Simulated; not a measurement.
**A GaN/AlN heterostructure: alignment and tunnelling**

Is the second crystal in GaN/AlN a barrier for electrons, for holes, or both? The lead is GaN zinc blende(001) and the layer set into it AlN zinc blende(001), on a common net of side 3.164 Å (-1.7 % and +1.7 % against typed lattice constants near PBE's). Layer spacings come from each crystal relaxed along the normal on that net, and the joins take bond lengths estimated from both crystals. The first steps treat the bulk crystals alone. r2SCAN has lattice constants of its own, so the true strain differs. A measured valence offset exists (0.60 eV, GaN higher) and is compared at the end.

Program: an electronic-structure code. Level of theory: r2SCAN DFT, plane waves, PAW files, in the first sound run; inputs show where later runs differ. Results are calculated unless marked as measured.

## Step 1: Set-up

Symmetry: I-4m2, No. 119, tetragonal system. The conventional cell has a = 3.164 Å, b = 3.164 Å, c = 4.603 Å, α = 90.00°, β = 90.00°, γ = 90.00°. Nearest to Ga lie 4 N at 1.96 Å. N has 4 Ga at 1.96 Å nearest. Farther neighbours and most contacts between anions are not listed.

## Step 2: Relaxing along the normal, strain -0.0166, crystal GaN zinc blende(001)

The crystal is held to the common net and relaxed along the normal.

input.yaml reads:

```yaml
crystal:
  lattice:
    - [3.164, 0.0, 0.0]
    - [0.0, 3.164, 0.0]
    - [0.0, 0.0, 4.6027998021]
  atoms:
    - { symbol: Ga, position: [0.0, 0.0, 0.0] }
    - { symbol: "N", position: [0.5, 0.0, 0.25] }
    - { symbol: Ga, position: [0.5, 0.5, 0.5] }
    - { symbol: "N", position: [0.0, 0.5, 0.75] }
kpoints:
  mp_grid: { grid: [8, 8, 6] }
scf:
  occupations: { method: fixed }
  max_iter: 120
hamiltonian:
  xc: r2scan
output: {}
relax:
  f_tol: 0.01
  max_steps: 40
  cell: { fix: [a, b, angles] }
```

Run with:

```console
> dft run input.yaml --threads 4 --pin off --max-ram 16384MiB --backend cpu --events-out ev --progress --plain --runs-dir out
```

Numbers of over 12 decimals in the logs are rounded to 6 here.

Output:

```text
Engine: dft, aarch64-unknown-linux-gnu
Pseudopotentials: kind: paw
Pseudopotential: Ga, paw, valence charge 13, recommended cutoff 500 eV (meta_gga), Ga.paw
Pseudopotential: N, paw, valence charge 5, recommended cutoff 500 eV (meta_gga), N.paw
Functional definition: r2SCAN
  parameter k0 = 0.174
  parameter k1 = 0.065
  parameter a1 = 4.9479
  exchange = r2scan_x(k0 = k0, k1 = k1, a1 = a1)
  correlation = r2scan_c
Crystal: 4 atoms, lattice volume = 46.078 Å³
Basis set: ecut = 500 eV, 1181 PW (Γ), exchange–correlation on 96×96×144 points (64 copies of the dense FFT grid, shifted against one another)
Bands: 22, of which v1, the nominal top of the filled ones, is band 18 counted from 1 (17 counted from 0)
Symmetry: 16 space group operations
Space group: I-4m2 (ITA 119), of the structure as read, at distance tolerance 3.6e-5 Å
k-points: 60 of 384 (time reversal used)
Non-local potential: Ga, projectors of the file, l = 0: 2, l = 1: 2, l = 2: 3, l = 3: 1
Non-local potential: N, projectors of the file, l = 0: 2, l = 1: 2, l = 2: 1
PAW form: soft (Blöchl's): semilocal exchange-correlation on the pseudo side does not see the compensation charge
PAW frozen core: Ga, regenerated for the run's functional (the file was generated under x = pbe(κ = 0.804, μ = 0.219515), c = pbe(β = 0.066725))
PAW frozen core: N, regenerated for the run's functional (the file was generated under x = pbe(κ = 0.804, μ = 0.219515), c = pbe(β = 0.066725))
PAW one-centre angular grid: Ga, 590 points (default); XC on 160 Gauss nodes
PAW one-centre angular grid: N, 302 points (default); XC on 160 Gauss nodes
Initial density: superposition of atomic densities (neutral atoms: chi_scale 0, normalization atom), corrected by the library's trained network
Initial wavefunctions: pseudopotential atomic-orbital guess
Functional: x = r2scan, c = r2scan; τ floored in thin density (d = 2e-4 eV/Å³)
SCF iter   1: F=—  HF=-8352.669902 eV  |F-HF|=—  |Δ(HF+E_count)|=         —  Δρ=1.23e-2  dr2=2.66e-2  dr2_τ=1.83e-1  ethr=1.77e-3  ⟨swp⟩=4.5  Hψ=4676  notcnv=0  defer=69
preconditioner: auto → none  [insulator: Δε(μ)=2.001 eV  Ē_g=17.497 eV  n_scr=14 (ndim 8)  ℏωp=32.8 eV  f_vac=0.001  ε∞_Penn≈4.5]
SCF iter   2: F=—  HF=-8352.730645 eV  |F-HF|=—  |Δ(HF+E_count)|=   6.07e-2  Δρ=4.54e-3  dr2=5.96e-3  dr2_τ=2.16e-4  ethr=7.38e-5  ⟨swp⟩=2.9  Hψ=3097  notcnv=0  defer=120
SCF iter   3: F=—  HF=-8352.730778 eV  |F-HF|=—  |Δ(HF+E_count)|=   1.34e-4  Δρ=3.16e-3  dr2=1.50e-3  dr2_τ=1.26e-4  ethr=1.66e-5  ⟨swp⟩=2.0  Hψ=2404  notcnv=0  defer=120
SCF iter   4: F=—  HF=-8352.730975 eV  |F-HF|=—  |Δ(HF+E_count)|=   1.97e-4  Δρ=7.57e-4  dr2=2.05e-4  dr2_τ=6.36e-5  ethr=4.16e-6  ⟨swp⟩=3.0  Hψ=2520  notcnv=0  defer=120
SCF iter   5: F=—  HF=-8352.730954 eV  |F-HF|=—  |Δ(HF+E_count)|=   2.09e-5  Δρ=1.45e-4  dr2=9.42e-6  dr2_τ=5.25e-7  ethr=5.71e-7  ⟨swp⟩=2.0  Hψ=2215  notcnv=0  defer=101
SCF iter   6: F=—  HF=-8352.730950 eV  |F-HF|=—  |Δ(HF+E_count)|=   4.69e-6  Δρ=9.79e-5  dr2=4.29e-6  dr2_τ=2.41e-7  ethr=2.62e-8  ⟨swp⟩=2.0  Hψ=2384  notcnv=0
SCF iter   7: F=—  HF=-8352.730949 eV  |F-HF|=—  |Δ(HF+E_count)|=   5.80e-7  Δρ=4.75e-5  dr2=1.02e-6  dr2_τ=1.10e-8  ethr=1.19e-8  ⟨swp⟩=1.5  Hψ=1440  notcnv=0
SCF iter   8: F=-8352.730949 eV  HF=-8352.730949 eV  |F-HF|=2.89e-8  |Δ(HF+E_count)|=   1.86e-7  Δρ=9.75e-6  dr2=4.52e-8  dr2_τ=3.69e-10  ethr=2.78e-10  ⟨swp⟩=3.0  Hψ=5273  notcnv=0
SCF 1 converged in 8 iterations: F = -8352.730949 eV  dr2 = 4.52e-8
  greatest PAW one-centre occupation: 0.995 electrons in one spin orbital (limit 2), on the Ga atom at site 2 (counted from 0), in its partial waves of l = 2
relax step   1: F+E_penalty+E_count = -8352.73094876 eV  Δ(F+E_penalty+E_count) = +0.000e0 eV  max|allowed force component| = 2.776e-17 eV/Å  Δτ_max = 0.0000 Å  P = -2.479 GPa  Ω = 46.078 Å³  fix = [a, b, alpha, beta, gamma]  reactions: a -1.142, b -1.142 GPa  (8 SCF iters, dr2 threshold 1.00e-7 eV, accepted)
Crystal: 4 atoms, lattice volume = 45.533 Å³
Basis set: ecut = 500 eV, 1141 PW (Γ), exchange–correlation on 96×96×144 points (64 copies of the dense FFT grid, shifted against one another)
Initial density: handed on by an earlier stage of this run
Initial wavefunctions: those handed on with the density
iter 1 solved again at ethr=5.06e-6 eV; its pass at ethr=3.10e-3 eV (dr2=1.82e-3 eV) is discarded
SCF iter   1: F=—  HF=-8352.740369 eV  |F-HF|=—  |Δ(HF+E_count)|=         —  Δρ=2.04e-3  dr2=1.95e-3  dr2_τ=2.13e-3  ethr=5.06e-6  ⟨swp⟩=2.0  Hψ=6697  notcnv=0  defer=60
automatic band count: iteration 1 solves 21 bands in place of 22: the levels show a gap, and the empty bands left out lie too high to hold charge; the band table lists the bands solved (type scf.n_extra_bands for more)
preconditioner: auto → none  [insulator: Δε(μ)=2.140 eV  Ē_g=16.933 eV  n_scr=14 (ndim 8)  ℏωp=33.0 eV  f_vac=0.001  ε∞_Penn≈4.8]
SCF iter   2: F=—  HF=-8352.742842 eV  |F-HF|=—  |Δ(HF+E_count)|=   2.47e-3  Δρ=6.89e-4  dr2=1.23e-4  dr2_τ=4.77e-5  ethr=5.06e-6  ⟨swp⟩=2.7  Hψ=2514  notcnv=0  defer=60
SCF iter   3: F=—  HF=-8352.742886 eV  |F-HF|=—  |Δ(HF+E_count)|=   4.43e-5  Δρ=3.02e-4  dr2=2.77e-5  dr2_τ=1.29e-6  ethr=3.41e-7  ⟨swp⟩=2.4  Hψ=1867  notcnv=0  defer=21
SCF iter   4: F=—  HF=-8352.742902 eV  |F-HF|=—  |Δ(HF+E_count)|=   1.56e-5  Δρ=1.08e-4  dr2=4.99e-6  dr2_τ=3.63e-7  ethr=7.69e-8  ⟨swp⟩=2.0  Hψ=2340  notcnv=0  defer=56
SCF iter   5: F=-8352.742900 eV  HF=-8352.742900 eV  |F-HF|=5.62e-8  |Δ(HF+E_count)|=   2.14e-6  Δρ=3.17e-5  dr2=2.44e-7  dr2_τ=1.47e-8  ethr=1.11e-9  ⟨swp⟩=3.1  Hψ=5901  notcnv=0
SCF 2 converged in 5 iterations: F = -8352.742900 eV  dr2 = 2.44e-7
relax step   2: F+E_penalty+E_count = -8352.74289951 eV  Δ(F+E_penalty+E_count) = -1.195e-2 eV  max|allowed force component| = 1.180e-16 eV/Å  Δτ_max = 0.0000 Å  P = -0.166 GPa  Ω = 45.533 Å³  energy of the carried Pulay correction = +3.341e-4 eV  fix = [a, b, alpha, beta, gamma]  reactions: a +0.581, b +0.581 GPa  (5 SCF iters, dr2 threshold 4.00e-7 eV, accepted)
Crystal: 4 atoms, lattice volume = 45.274 Å³
Basis set: ecut = 500 eV, 1133 PW (Γ), exchange–correlation on 96×96×144 points (64 copies of the dense FFT grid, shifted against one another)
iter 1 solved again at ethr=1.17e-6 eV; its pass at ethr=3.10e-3 eV (dr2=4.22e-4 eV) is discarded
SCF iter   1: F=—  HF=-8352.743800 eV  |F-HF|=—  |Δ(HF+E_count)|=         —  Δρ=9.63e-4  dr2=4.28e-4  dr2_τ=4.88e-4  ethr=1.17e-6  ⟨swp⟩=2.0  Hψ=6090  notcnv=0  defer=59
automatic band count: iteration 1 solves 21 bands in place of 22: the levels show a gap, and the empty bands left out lie too high to hold charge; the band table lists the bands solved (type scf.n_extra_bands for more)
preconditioner: auto → none  [insulator: Δε(μ)=2.186 eV  Ē_g=16.970 eV  n_scr=14 (ndim 8)  ℏωp=33.1 eV  f_vac=0.001  ε∞_Penn≈4.8]
SCF iter   2: F=—  HF=-8352.744378 eV  |F-HF|=—  |Δ(HF+E_count)|=   5.78e-4  Δρ=3.28e-4  dr2=2.75e-5  dr2_τ=1.02e-5  ethr=1.17e-6  ⟨swp⟩=2.0  Hψ=2460  notcnv=0  defer=60
SCF iter   3: F=—  HF=-8352.744386 eV  |F-HF|=—  |Δ(HF+E_count)|=   8.35e-6  Δρ=1.44e-4  dr2=6.01e-6  dr2_τ=2.98e-7  ethr=7.64e-8  ⟨swp⟩=2.3  Hψ=2044  notcnv=0
SCF iter   4: F=—  HF=-8352.744390 eV  |F-HF|=—  |Δ(HF+E_count)|=   3.74e-6  Δρ=4.88e-5  dr2=1.01e-6  dr2_τ=7.52e-8  ethr=1.67e-8  ⟨swp⟩=2.0  Hψ=2340  notcnv=0
SCF iter   5: F=-8352.744389 eV  HF=-8352.744389 eV  |F-HF|=8.19e-9  |Δ(HF+E_count)|=   4.24e-7  Δρ=1.46e-5  dr2=4.92e-8  dr2_τ=2.80e-9  ethr=1.11e-9  ⟨swp⟩=4.9  Hψ=4941  notcnv=0
SCF 3 converged in 5 iterations: F = -8352.744389 eV  dr2 = 4.92e-8
relax step   3: F+E_penalty+E_count = -8352.74438944 eV  Δ(F+E_penalty+E_count) = -1.490e-3 eV  max|allowed force component| = 1.353e-16 eV/Å  Δτ_max = 0.0000 Å  P = +0.976 GPa  Ω = 45.274 Å³  energy of the carried Pulay correction = +4.941e-4 eV  fix = [a, b, alpha, beta, gamma]  reactions: a +1.454, b +1.454 GPa  (5 SCF iters, dr2 threshold 4.00e-7 eV, accepted)
Initial wavefunctions: pseudopotential atomic-orbital guess (no wavefunctions were taken with the density)
iter 1 solved again at ethr=2.37e-8 eV; its pass at ethr=3.10e-3 eV (dr2=8.53e-6 eV) is discarded
SCF iter   1: F=—  HF=-8352.743917 eV  |F-HF|=—  |Δ(HF+E_count)|=         —  Δρ=5.30e-5  dr2=3.04e-7  dr2_τ=3.43e-7  ethr=2.37e-8  ⟨swp⟩=3.0  Hψ=8629  notcnv=0  defer=113
preconditioner: auto → none  [insulator: Δε(μ)=2.184 eV  Ē_g=17.512 eV  n_scr=14 (ndim 8)  ℏωp=33.1 eV  f_vac=0.001  ε∞_Penn≈4.6]
SCF iter   2: F=—  HF=-8352.743915 eV  |F-HF|=—  |Δ(HF+E_count)|=   1.80e-6  Δρ=2.85e-5  dr2=1.08e-7  dr2_τ=1.39e-8  ethr=8.43e-10  ⟨swp⟩=2.1  Hψ=2285  notcnv=0  defer=27
SCF iter   3: F=—  HF=-8352.743915 eV  |F-HF|=—  |Δ(HF+E_count)|=   9.70e-8  Δρ=1.05e-5  dr2=4.58e-8  dr2_τ=7.62e-9  ethr=2.99e-10  ⟨swp⟩=2.0  Hψ=2389  notcnv=0  defer=28
SCF iter   4: F=—  HF=-8352.743915 eV  |F-HF|=—  |Δ(HF+E_count)|=   1.69e-8  Δρ=1.63e-6  dr2=3.90e-10  dr2_τ=6.22e-11  ethr=1.27e-10  ⟨swp⟩=2.0  Hψ=2297  notcnv=0  defer=28
SCF iter   5: F=-8352.743915 eV  HF=-8352.743915 eV  |F-HF|=2.18e-11  |Δ(HF+E_count)|=  7.11e-10  Δρ=4.09e-7  dr2=3.31e-11  dr2_τ=3.09e-12  ethr=1.00e-12  ⟨swp⟩=2.5  Hψ=5203  notcnv=0
SCF 4 converged in 5 iterations: F = -8352.743915 eV  dr2 = 3.31e-11
relax step   4: F+E_penalty+E_count = -8352.74391492 eV  Δ(F+E_penalty+E_count) = +4.745e-4 eV  max|allowed force component| = 1.579e-16 eV/Å  Δτ_max = 0.0000 Å  P = +0.972 GPa  Ω = 45.274 Å³  fix = [a, b, alpha, beta, gamma]  reactions: a +1.452, b +1.452 GPa  stress off target by 1.03e-2 GPa on what of the cell is left free  SCF on the basis re-selected at this cell (its energy is not comparable with the rows above)  (5 SCF iters)
basis re-selected at this cell: Δ(F+E_penalty+E_count) = +4.745e-4 eV, ΔP = -0.005 GPa vs the last step (what re-selecting the basis moved, of the pressure what is left beyond the Pulay correction that the steps carried, after the strain that the cell walked since its last selection, with what the two solves' SCF thresholds leave and, on support functions, any second-order correction that the steps lacked; it is no m [...]
SCF converged after 5 iterations
Free energy (F): -8352.743915 eV
Harris-Foulkes:  -8352.743915 eV  (|F-HF|=2.18e-11)
Internal energy: -8352.743915 eV  (E = F + TS)
E sigma→0 (E₀):  -8352.743915 eV
Fermi energy:    9.559373 eV
--- Per-component energies (eV) ---
  E_band       = -27.637369
  E_kinetic    = 494.588196
  E_local      = -3889.134795  (includes V_loc(G=0)·N_el)
  E_nonlocal   = 952.774402
  E_hartree    = 1795.084640
  E_xc         = -243.710036
  E_vxc        = -287.508785  (∫ρ·V_xc dr)
  E_paw        = -4274.396996  (= ΣΔE_a)
  E_vpaw       = -904.235904  (= ΣTr[D̂ρ^β])
  E_aug_tail   = -0.000038  (compensation charges beyond the density's cutoff)
  E_vtau       = 15.710317  (kinetic-family band-sum trace: ∫τ·v_τ [+ j·A + Jᵃ·Aᵃ] dr)
  E_ewald      = -3186.584019
  E_core_change = -1.365269  (= ΣΔE_core)
  E_smearing   = -0.000000  (= −TS)
  E_closure    = -0.000000  (closes the sum)
  Σ components = -8352.743915   (vs F -8352.743915, Δ=0.00e0)
--- Forces (eV/Å), atoms counted from 1 ---
  atom   1  Ga     0.00000000    -0.00000000    -0.00000000
  atom   2  N     -0.00000000     0.00000000     0.00000000
  atom   3  Ga     0.00000000    -0.00000000    -0.00000000
  atom   4  N     -0.00000000     0.00000000     0.00000000
  max |Σ_I F_I| component: 3.47e-17 eV/Å
--- Stress (GPa, compression-positive) ---
        1.452127       0.000000      -0.000000
        0.000000       1.452127      -0.000000
       -0.000000       0.000000       0.010334
  P = ⅓ Tr σ = 0.9715 GPa (9.715 kbar)
--- Relaxed structure (3 steps of the walk, 3 accepted, 1 SCFs on fresh bases) ---
  F+E_penalty+E_count = -8352.74391492 eV   max|allowed force component| = 1.579e-16 eV/Å   (the final SCF, on the basis selected at the relaxed cell)
  cell:  # Å, volume = 45.2741 Å³
    - [3.164, 0.0, 0]
    - [0.0, 3.164, 0]
    - [0, 0, 4.522483]
  atoms:
    - { symbol: Ga, position: [0, 0, 0] }
    - { symbol: N, position: [0.500000, 0, 0.250000] }
    - { symbol: Ga, position: [0.500000, 0.500000, 0.500000] }
    - { symbol: N, position: [0, 0.500000, 0.75] }
```

Run time: 10 s. Hardware: 4 threads of Arm Neoverse V2, shared host; peak memory 0.48 GiB.

Step by step:

```
step  energy less that of the first step (eV)  largest force component (eV/Å)  pressure (GPa)  volume (Å³)
   1                                   0.0000                          0.0000           -2.48        46.08
   2                                  -0.0120                          0.0000           -0.17        45.53
   3                                  -0.0134                          0.0000            0.98        45.27
  4*                                  -0.0130                          0.0000            0.97        45.27
```

Relaxation steps marked * repeat the geometry before them on a plane-wave basis chosen anew for their cell, so energy and pressure can jump there.

The run keeps the 16 symmetry operations that it works with, so distortions that break them were not tested.

```
conventional cell, symmetrised  before  after  change
                         a (Å)   3.164  3.164  +0.0 %
                         b (Å)   3.164  3.164  +0.0 %
                         c (Å)   4.603  4.522  -1.7 %
              volume (Å³/atom)   11.52  11.32  -1.7 %
```

The relaxed structure:

```xyz
4
Lattice="3.1640 0.0000 0.0000 0.0000 3.1640 0.0000 0.0000 0.0000 4.5225" Properties=species:S:1:pos:R:3 pbc="T T T"
Ga    0.0000    0.0000    0.0000
N     1.5820    0.0000    1.1306
Ga    1.5820    1.5820    2.2612
N     0.0000    1.5820    3.3919
```

This step gave:

```
free energy  : -8352.7439 eV
Fermi energy : 9.559 eV
pressure     : 0.9715 GPa
```

The cell shrank by 1.7 % in volume.

## Step 3: Band edges, strain -0.0166, crystal GaN zinc blende(001)

The band edges of this cell are searched, off the mesh as well.

input.yaml: that of step 2 with these lines changed.

```diff
@@ -4,3 +4,3 @@
     - [0.0, 3.164, 0.0]
-    - [0.0, 0.0, 4.6027998021]
+    - [0.0, 0.0, 4.5224831955]
   atoms:
@@ -12,2 +12,3 @@
   mp_grid: { grid: [8, 8, 6] }
+  band_path: { path: [VBM, CBM], npoints: 24 }
 scf:
@@ -17,6 +18,7 @@
   xc: r2scan
-output: {}
-relax:
-  f_tol: 0.01
-  max_steps: 40
-  cell: { fix: [a, b, angles] }
+output:
+  eigenvalues: true
+checkpoint:
+  write: GaN.run
+  compress: false
+  write_wavefunctions: false
```

Output:

```text
[...]
Crystal: 4 atoms, lattice volume = 45.274 Å³
Basis set: ecut = 500 eV, 1133 PW (Γ), exchange–correlation on 96×96×144 points (64 copies of the dense FFT grid, shifted against one another)
Bands: 22, of which v1, the nominal top of the filled ones, is band 18 counted from 1 (17 counted from 0)
Symmetry: 16 space group operations
[...]
k-points: 60 of 384 (time reversal used)
[...]
SCF iter   1: F=—  HF=-8352.679657 eV  |F-HF|=—  |Δ(HF+E_count)|=         —  Δρ=1.24e-2  dr2=2.69e-2  dr2_τ=1.94e-1  ethr=1.77e-3  ⟨swp⟩=4.4  Hψ=4707  notcnv=0  defer=85
[...]
SCF iter   8: F=-8352.743915 eV  HF=-8352.743915 eV  |F-HF|=3.68e-8  |Δ(HF+E_count)|=   2.13e-7  Δρ=1.11e-5  dr2=5.78e-8  dr2_τ=4.77e-10  ethr=2.78e-10  ⟨swp⟩=2.9  Hψ=4331  notcnv=0
SCF 1 converged in 8 iterations: F = -8352.743915 eV  dr2 = 5.78e-8
[...]
NSCF: frozen V_eff on 40 k-points
[...]
SCF converged after 8 iterations
Free energy (F): -8352.743915 eV
[...]
Internal energy: -8352.743915 eV  (E = F + TS)
E sigma→0 (E₀):  -8352.743915 eV
Fermi energy:    9.559216 eV
[...]
--- Band table (eV; the first three rows and the last of 60) ---
  k-point 0: bands = [... 14 lower, 6.7781, 9.5082, 9.5592, 9.5592, 11.7434, 13.3674, 16.9935, 20.6280]
  k-point 1: bands = [... 14 lower, 6.9354, 8.6980, 9.3296, 9.3296, 12.5835, 13.6295, 17.0920, 20.0447]
  k-point 2: bands = [... 14 lower, 7.3800, 7.3800, 8.7467, 8.7467, 13.8817, 14.2771, 17.3144, 18.7861]
  k-point 59: bands = [... 14 lower, 5.7007, 5.7007, 5.7977, 5.7977, 16.2402, 16.2402, 18.7746, 18.7746]
```

The job ended after 6.8 s (4 threads; peak memory 0.45 GiB; 24 s of CPU time).

In the SCF lines HF is the Harris–Foulkes energy and dr2 the Hartree energy of the density residual, in eV; the loop may stop once dr2 is under the threshold and the program's other checks hold. Hψ counts applications of the Hamiltonian.

Numbers from this step:

```
gap on the k-mesh   : 2.184 eV
gap on path         : 2.184 eV, by band count; negative where bands overlap
edge places on path : 0, 0 1/A along the path
```

Levels at VBM (eV): -6.36, -2.78, -2.78, -0.05, 0.00, 0.00, 2.18, 3.81, 7.43.

The searched edges give 2.18 eV, as on the mesh.

(Continued in part 2 of 6.)

[Logs are printed without paths, hosts, clocks, repeated set-up lines and the standing remarks that a program may print on its own settings, such as how far it seeks lower states.]

[Hosts, paths, dates, database ids (printed as entryN), source tags and the programs' standing remarks are cut or masked in the printed files.]
